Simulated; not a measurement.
# A failed many-body run on BN (honeycomb monolayer)

A first try at the G0W0 gap of BN (honeycomb monolayer), what the program said, and an input that works.

Calculated with an electronic-structure code; G0W0 on PBE, plane waves, PAW.

## (1) The structure

The cell holds 2 atoms: 1 B and 1 N. Its edges and angles: a = 2.512 Å, b = 2.512 Å, c = 23.200 Å, α = 90.0°, β = 90.0°, γ = 120.0°. Vacuum lies along c.

The structure was relaxed with PBE. The runs that relaxed it are not among those shown. The default PAW set here is soft_2. Its files were made with PBE. The Coulomb interaction is cut off across the vacuum.

## (2) First try

Contents of input.yaml:

```yaml
crystal:
  lattice:
    - [2.511967239, 0.0, 0.0]
    - [-1.2559836195, 2.1754274424, 0.0]
    - [0.0, 0.0, 23.2]
  atoms:
    - { symbol: B, position: [0.3333333333, 0.6666666667, 0.4999995867] }
    - { symbol: "N", position: [0.6666666667, 0.3333333333, 0.5000004133] }
  periodic: [true, true, false]
kpoints:
  mp_grid: { grid: [9, 9, 1] }
hamiltonian:
  xc: pbe
scf:
  occupations: { method: fixed }
gw:
  n_empty_bands: 2
  ecut_chi: 80
  qp_bands: [v2, c2]
  qp_kpoints: band_edges
  screening: { model: contour_deformation }
```

On the command line:

```bash
> dft run input.yaml --threads 3 --pin off --max-ram 92160MiB --backend cuda --events-out ev --progress --plain --runs-dir out --devices 1 --max-vram 13GiB
```

Numbers of over 12 decimals in the logs are rounded to 6 here.

Log:

```text
Warning: the atoms were moved onto the symmetric positions of the space group found under crystal.symmetry.tolerance 1.0e-5 (fractional; no operation is sought that the atoms, as they stand in a round, miss by more than twice it, and no atom is moved by as much as it), and the run uses the moved positions. Before a round's move an operation carried an atom to 1.92e-5 Å from where it should land, the largest such dist [...]
GPUs: using 1 of 1 available (devices: 1).
Engine: dft, x86_64-unknown-linux-gnu
Pseudopotentials: kind: paw
Pseudopotential: B, paw, valence charge 3, recommended cutoff 420 eV (normal), B.paw
Pseudopotential: N, paw, valence charge 5, recommended cutoff 420 eV (normal), N.paw
Functional definition: PBE
  parameter kappa = 0.804
  parameter beta = 0.066725
  exchange = pbe_x(kappa = kappa, mu = beta*pi^2/3)
  correlation = pbe_c(beta = beta)
device memory: the entry about to start is reckoned to put 0.9 GiB on a device that reports 30.6 GiB free (of which the cap on the GPU budget leaves the run 13.0 GiB)
GPU FFT provider: cuFFT
GPU libraries: cuBLAS 13.8.2, cuFFT 12.4.0, cuSOLVER 12.3.4
Crystal: 2 atoms, lattice volume = 126.779 Å³
Basis set: ecut = 420 eV, 2471 PW (Γ)
Bands: 8, of which v1, the nominal top of the filled ones, is band 4 counted from 1 (3 counted from 0)
Symmetry: 12 space group operations
Space group: P-6m2 (ITA 187), of the structure as read, at distance tolerance 5.0e-5 Å
k-points: 12 of 81 (time reversal used)
Non-local potential: B, projectors of the file, l = 0: 2, l = 1: 2, l = 2: 1
Non-local potential: N, projectors of the file, l = 0: 2, l = 1: 2, l = 2: 1
PAW form: soft (Blöchl's): semilocal exchange-correlation on the pseudo side does not see the compensation charge
PAW one-centre angular grid: B, 110 points (default); XC on 64 Gauss nodes
PAW one-centre angular grid: N, 110 points (default); XC on 64 Gauss nodes
Initial density: superposition of atomic densities (neutral atoms: chi_scale 0, normalization atom), corrected by the library's trained network
Initial wavefunctions: pseudopotential atomic-orbital guess
GPU buffer pool allocated for 51840 grid points (all kernels)
GPU transforms: local potential and band sums: pruned to the plane-wave sphere, on 18×18×160
Functional: x = pbe(κ = 0.804, μ = 0.219515), c = pbe(β = 0.066725)
SCF iter   1: F=—  HF=-542.426224 eV  |F-HF|=—  |Δ(HF+E_count)|=         —  Δρ=1.68e-3  dr2=1.64e-3  ethr=1.77e-3  ⟨swp⟩=6.0  Hψ=692  notcnv=0  defer=24
preconditioner: auto → none  [insulator: Δε(μ)=4.567 eV  Ē_g=15.782 eV  n_scr=12 (ndim 8)  ℏωp=9.3 eV  f_vac=0.814  ε∞_Penn≈1.3]
SCF iter   2: F=—  HF=-542.427069 eV  |F-HF|=—  |Δ(HF+E_count)|=   8.45e-4  Δρ=7.62e-4  dr2=3.47e-4  ethr=2.04e-5  ⟨swp⟩=4.2  Hψ=319  notcnv=0  defer=24
SCF iter   3: F=—  HF=-542.427346 eV  |F-HF|=—  |Δ(HF+E_count)|=   2.77e-4  Δρ=3.41e-4  dr2=9.41e-5  ethr=4.34e-6  ⟨swp⟩=3.6  Hψ=194  notcnv=0  defer=24
SCF iter   4: F=—  HF=-542.427365 eV  |F-HF|=—  |Δ(HF+E_count)|=   1.94e-5  Δρ=3.07e-5  dr2=1.01e-6  ethr=1.18e-6  ⟨swp⟩=3.2  Hψ=192  notcnv=0  defer=24
SCF iter   5: F=—  HF=-542.427366 eV  |F-HF|=—  |Δ(HF+E_count)|=   9.44e-7  Δρ=1.56e-5  dr2=2.20e-7  ethr=1.26e-8  ⟨swp⟩=2.8  Hψ=187  notcnv=0  defer=24
iter 6 met the thresholds in force, and the SCF goes on: an eigenvalue changes by 14.49 meV, over its tolerance of 10.00 meV (output.eigenvalues, Limitations)
SCF iter   6: F=-542.427367 eV  HF=-542.427367 eV  |F-HF|=2.63e-8  |Δ(HF+E_count)|=   1.92e-7  Δρ=4.22e-6  dr2=1.35e-8  ethr=1.25e-9  ⟨swp⟩=10.7  Hψ=711  notcnv=0
SCF iter   7: F=-542.427367 eV  HF=-542.427367 eV  |F-HF|=4.42e-11  |Δ(HF+E_count)|=   2.98e-8  Δρ=6.86e-7  dr2=2.72e-10  ethr=1.68e-10  ⟨swp⟩=5.8  Hψ=574  notcnv=0
SCF 1 converged in 7 iterations: F = -542.427367 eV  dr2 = 2.72e-10
[...]
k-point 1: bands = ["-23.1979", "-10.7049", "-8.1269", "-7.6073", "-0.7209 (-0.7211°)", "0.1450 (0.1320°)", "0.8702", "1.1435"]
  k-point 2: bands = ["-22.5186", "-10.3018", "-9.7851", "-8.5366", "0.4266 (0.4264°)", "1.2132 (1.2065°)", "2.0387", "2.2295"]
  k-point 11: bands = ["-19.8047", "-13.6801", "-12.9750", "-5.8202", "-1.1547", "6.5316", "7.4602", "8.7551"]
  ° read free of the cell's end (the report's vacuum.weakly_bound_levels)
--- G₀W₀: contour deformation, 5 samples at zero and on the imaginary axis and 3 off it, 81 q-points, 2 empty bands' worth ---
  eigenvalues of the whole cell's RPA ε∞ on this k-mesh (on a slab, of 1 + 4πα/V) = 1.0690, 1.3589, 1.3589; static W/v taken at q = 0 is 0.837759
  gw.qp_kpoints: band_edges: 11 of 12 stored k-points solved, in 2 passes; an edge of the gap read off the rows below is read off those points alone
    valence top: of the k-points left out ik 9 came nearest to being solved in a further pass, in band 4 (counted from 1, as in the quasiparticle table): it holds the edge there only if its correction is more favourable than any solved in that band by at least 1.795 eV; those differ by 0.585 eV
    conduction bottom: of the k-points left out ik 9 came nearest to being solved in a further pass, in band 5 (counted from 1, as in the quasiparticle table): it holds the edge there only if its correction is more favourable than any solved in that band by at least 1.752 eV; those differ by 1.748 eV
  `?` marks the rows in doubt; gw_qp.tsv's column doubts and the gw_qp event give each row's grounds
    ik  band        ε_KS         Σx   Σc(E_QP)       V_xc       Z   E_QP_lin       E_QP  E_QP is
     0     3     -7.1713   -23.5733     3.2514   -19.1548  0.8066    -8.3667    -8.3383  root
     0     4     -7.1713   -23.5733     3.2514   -19.1548  0.8066    -8.3667    -8.3383  root
     0     5     -1.1242    -1.4659    -0.9963    -3.8380  0.9152     0.2725     0.2517  root
     0     6     -0.2295    -0.5869    -0.5339    -1.7861  0.9460     0.4386     0.4357  root
     1     3     -8.1269   -23.5074     3.4380   -18.7790  0.7912    -9.4580    -9.4174  root
     1     4     -7.6073   -23.4596     3.3284   -18.9207  0.8004    -8.8502    -8.8178  root
     1     5     -0.7209    -1.4465    -0.9951    -3.8228  0.9144     0.6818     0.6603  root
     1     6      0.1450    -0.6536    -0.5500    -1.9107  0.9440     0.8556     0.8522  root
     2     3     -9.7851   -18.8935     3.8547   -13.9428  0.7015   -10.9449   -10.8810  root
     2     4     -8.5366   -23.3509     3.5249   -18.5203  0.7859    -9.8854    -9.8422  root
     2     5      0.4266    -1.4721    -1.0205    -3.9639  0.9111     1.9251     1.8980  root
     2     6      1.2132    -1.2499    -0.6680    -2.9445  0.9299     2.2494     2.2397  root
     3     3     -9.3967   -23.3568     3.7349   -18.2326  0.7714   -10.8414   -10.7861  root
     3     4     -8.3864   -18.9589     3.2944   -14.6256  0.7432    -9.4613    -9.4254  root
     3     5      1.1957    -7.0593    -2.4909   -12.6103  0.8133     4.6453     4.2558  root ?
[...]
4     5     -0.6852    -6.5936    -2.1178   -11.7693  0.8340     2.6134     2.3726  root ?
     4     6      3.7317    -6.8174    -1.8161   -12.4267  0.8799     7.9194     7.5248  root ?
[...]
6     6      1.7746    -5.2710    -1.8550    -9.6544  0.8410     4.5133     4.3031  root ?
[...]
7     5      0.1349    -7.1107    -2.3603   -12.5953  0.8205     3.5827     3.2592  root ?
     7     6      3.6480    -2.6221    -1.2833    -6.0964  0.8864     5.9414     5.8389  root ?
     8     3    -10.6105   -23.3311     4.0527   -17.7908  0.7470   -12.1808   -12.0982  root
     8     4     -6.5495   -19.9482     2.8284   -16.2896  0.7792    -7.3951    -7.3798  root
     8     5     -1.0027    -6.3269    -2.1112   -11.4848  0.8360     2.2705     2.0440  root ?
     8     6      4.7720    -7.2621    -2.0568   -13.3201  0.8936     9.4092     8.7731  root ?
    10     3    -11.9161   -23.3497     4.4768   -17.3193  0.7091   -13.5802   -13.4698  root ?
    10     4     -6.3573   -19.9304     2.7441   -16.3916  0.7825    -7.1655    -7.1520  root
    10     5     -0.7714    -6.6044    -2.2513   -11.9607  0.8277     2.5934     2.3336  root ?
    10     6      5.8375    -2.8292    -1.4863    -6.7585  0.7995     8.2128     8.2804  root
    11     3    -12.9750   -23.9024     4.8979   -17.2978  0.6847   -14.8167   -14.6817  root ?
    11     4     -5.8202   -20.5743     2.6811   -17.1727  0.7891    -6.5508    -6.5407  root
    11     5     -1.1547    -6.0851    -2.2650   -11.4591  0.8306     2.2002     1.9542  root ?
    11     6      6.5316    -2.4710    -0.4654    -6.7877  0.8159     9.4833    10.3829  root ?
[key lines of the parts left out:]
SCF converged after 7 iterations
Free energy (F): -542.427367 eV
Fermi energy:    -5.820245 eV
```

Wall time 8.1 s (1 × NVIDIA H100 80GB HBM3 (shared by 6 runs) with 3 threads of AMD EPYC 7R13 (Zen 3), shared host); peak memory 1 GiB.

**Diagnosis.**

The run ended normally, though the input holds a fault or crude settings.

The fault: two empty bands. The screening and the self-energy are sums over empty states, and two bands hold almost none of them; where the cut also splits a degenerate level, the program refuses for that.

It printed a gap of 6.79 eV, which is an artefact of the settings.

## (3) A better input

G0W0 replaces the xc potential by the self-energy, built once from these orbitals. Only a window of levels is corrected, while the sums run over the empty bands that the input names.

Changes to input.yaml since step 2:

```diff
@@ -10,3 +10,3 @@
 kpoints:
-  mp_grid: { grid: [9, 9, 1] }
+  mp_grid: { grid: [12, 12, 1] }
 hamiltonian:
@@ -16,4 +16,4 @@
 gw:
-  n_empty_bands: 2
-  ecut_chi: 80
+  n_empty_bands: 54
+  ecut_chi: 33.0
   qp_bands: [v2, c2]
```

Log:

```text
[...]
GPUs: using 1 of 1 available (devices: 1).
[...]
GPU FFT provider: cuFFT
GPU libraries: cuBLAS 13.8.2, cuFFT 12.4.0, cuSOLVER 12.3.4
Crystal: 2 atoms, lattice volume = 126.779 Å³
Basis set: ecut = 420 eV, 2471 PW (Γ)
Bands: 8, of which v1, the nominal top of the filled ones, is band 4 counted from 1 (3 counted from 0)
[... 1 set-up line as in the run before ...]
[...]
k-points: 19 of 144 (time reversal used)
[...]
GPU buffer pool allocated for 51840 grid points (all kernels)
[...]
SCF iter   1: F=—  HF=-542.425973 eV  |F-HF|=—  |Δ(HF+E_count)|=         —  Δρ=1.60e-3  dr2=1.55e-3  ethr=1.77e-3  ⟨swp⟩=6.4  Hψ=1190  notcnv=0  defer=35
[...]
SCF iter   7: F=-542.427418 eV  HF=-542.427418 eV  |F-HF|=8.84e-11  |Δ(HF+E_count)|=   1.84e-8  Δρ=2.70e-7  dr2=3.69e-11  ethr=1.14e-11  ⟨swp⟩=5.6  Hψ=924  notcnv=0
SCF 1 converged in 7 iterations: F = -542.427418 eV  dr2 = 3.69e-11
[...]
0     4     -7.1712   -23.5670     3.5485   -19.1548  0.8124    -8.0448    -8.0349  root
     0     5     -1.1242    -1.4642    -1.7108    -3.8380  0.9037    -0.4575    -0.4613  root
     0     6     -0.2295    -0.5869    -0.8618    -1.7861  0.9408     0.1085     0.1078  root
     1     3     -7.7287   -23.5182     3.6491   -18.9271  0.8067    -8.6836    -8.6707  root
     1     4     -7.4271   -23.4951     3.5957   -19.0134  0.8099    -8.3238    -8.3130  root
     1     5     -0.8951    -1.4528    -1.7035    -3.8254  0.9034    -0.2221    -0.2260  root
     1     6     -0.0183    -0.6212    -0.8788    -1.8508  0.9397     0.3332     0.3325  root
[...]
4     5      1.1958    -7.0591    -3.4536   -12.6102  0.8111     3.3978     3.2933  root ?
[...]
18     3    -12.9750   -23.9031     5.2869   -17.2978  0.7329   -14.3485   -14.2934  root
    18     4     -5.8202   -20.5653     2.6515   -17.1727  0.8095    -6.5682    -6.5613  root
    18     5     -1.1547    -6.0936    -3.3457   -11.4590  0.8250     0.9268     0.8651  root
    18     6      6.5316    -2.4712    -3.0461    -6.7877  0.9216     7.8890     7.8020  root
[key lines of the parts left out:]
SCF converged after 7 iterations
Free energy (F): -542.427418 eV
Fermi energy:    -5.820179 eV
```

Wall time 23 s (1 × NVIDIA H100 80GB HBM3 (shared by 6 runs) with 3 threads); peak memory 1 GiB; 21 s of CPU time.

Numbers from this step:

| Property | Result |
| --- | --- |
| bands summed | 58 |
| plane waves in the screening matrix | 51 |
| q-points in the mesh | 144 |
| G0W0 gap on the mesh | 6.100 eV |
| k of the valence top | 0.3333, 0.3333, 0 |
| k of the conduction bottom | 0, 0, 0 |
| starting gap on the mesh | 4.665 eV |
| Z at the valence top | 0.8095 |
| Z at the conduction bottom | 0.9037 |
| least direct G0W0 gap on the computed points | 7.426 eV |

The gap on the mesh goes from 4.67 eV to 6.10 eV, a correction of +1.43 eV, though a band edge has moved to another state.

## (4) What came out

* first try: converged after 8.1 s
* better run: G0W0 gap on the mesh 6.10 eV (12×12×1 mesh, 54 empty bands, screening to 33 eV)

In words: The second run differs in: mesh, empty bands and screening cutoff (eV). Bands and cutoff are finite, so the gap is not at the basis limit. The miss can reach some tenths of an eV and take either sign; the mesh is an error of its own. Mesh or cutoff lie under what a gap needs, so these runs test behaviour and cost; their gaps are not to be quoted. The mesh in the plane is coarse for a sheet; gap and any exciton binding can still move on denser ones.

[Paths, hosts, dates, memory and timing lines, banners, echoed tables and standing remarks are left out of the program output.]

[Logs are printed without paths, hosts, clocks, repeated set-up lines and the standing remarks that a program may print on its own settings, such as how far it seeks lower states.]

[Runs of the session that timed out or met a known fault of the program may be left out.]

[Cells called generated may have been cut or substituted from an entry of the Crystallography Open Database or the Materials Project.]

[Hosts, paths, dates, database ids (printed as entryN), source tags and the programs' standing remarks are cut or masked in the printed files.]
